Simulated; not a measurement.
Entries from a set of simulations; values are calculated unless marked as measured.

### (AlN)1(GaN)3 [0001] superlattice, started as wurtzite: phonons and vibrational spectra

The structure is trigonal, space group P3m1 (No. 156). The conventional cell has a = 3.165 Å, b = 3.165 Å, c = 10.283 Å, α = 90.00°, β = 90.00°, γ = 120.00°. Nearest to Al lie 4 N at 1.90 to 1.92 Å. Ga has 4 N at 1.94 to 1.95 Å nearest. Nearest to Ga lie 4 N at 1.94 to 1.95 Å. Nearest to Ga lie 4 N at 1.94 to 1.96 Å. Nearest to N lie 1 Al at 1.90 Å and 3 Ga at 1.94 Å. N has 4 Ga at 1.94 to 1.95 Å nearest. Farther neighbours and most contacts between anions are not listed.

| Item | Value |
| --- | --- |
| method | DFT PBEsol, scalar-relativistic, plane waves, PAW |
| program | unnamed code |
| settings of one run | cutoff 420 eV, 9×9×4 k-mesh, fixed occupations |
| cost | 1 run, 6.2 min in all on 8 threads of Intel Xeon Platinum 8259CL at 2.50GHz (Skylake/Cascade Lake), shared host (the runs of this entry) |
| notes | The structure was built from a prototype and need not be the compound’s stable phase. The program’s warnings: field response mesh resolution. With the field response the log warns that the k mesh is coarse for the force constants too, so the frequencies may not be converged. The starting cell was built on a prototype and not taken from a measurement, so the phase need not exist. With the macroscopic field of the longitudinal modes the top of the zone-centre spectrum lies at 800 cm⁻¹, against 756 cm⁻¹ without it. Averaged over orientations, the strongest Raman line at 532 nm and 300 K is at 548 cm⁻¹, among the modes without the field; their longitudinal partners can be Raman active too. The tensors are the static, non-resonant ones, while 532 nm light (2.33 eV) lies above the computed gap. These are harmonic frequencies at zero temperature: anharmonic shifts, linewidths and thermal expansion are left out. |
| space group (within 0.01 Å) | P3m1 |
| volume per atom | 11.1 Å³ |
| gap on the k-mesh | 2.28 eV |
| highest optical mode at the zone centre (no LO-TO term) | 756 cm⁻¹ |
| top of the zone-centre spectrum with the field | 800 cm⁻¹ |
| lowest optical zone-centre mode | 106 cm⁻¹ |
| mean high-frequency dielectric constant | 5.51 |
| mean static dielectric constant | 9.96 |
| largest Born charge (third of the trace) | -2.71 e |
| imaginary modes at Γ (the only wavevector solved) | none |

The structure is stable against zone-centre distortions, since no mode there is imaginary; runs at other wavevectors are not part of this account. Without the field, the optical modes at Γ span 106 to 756 cm⁻¹.

[Hosts, paths, dates, database ids (printed as entryN), source tags and the programs' standing remarks are cut or masked in the printed files.]
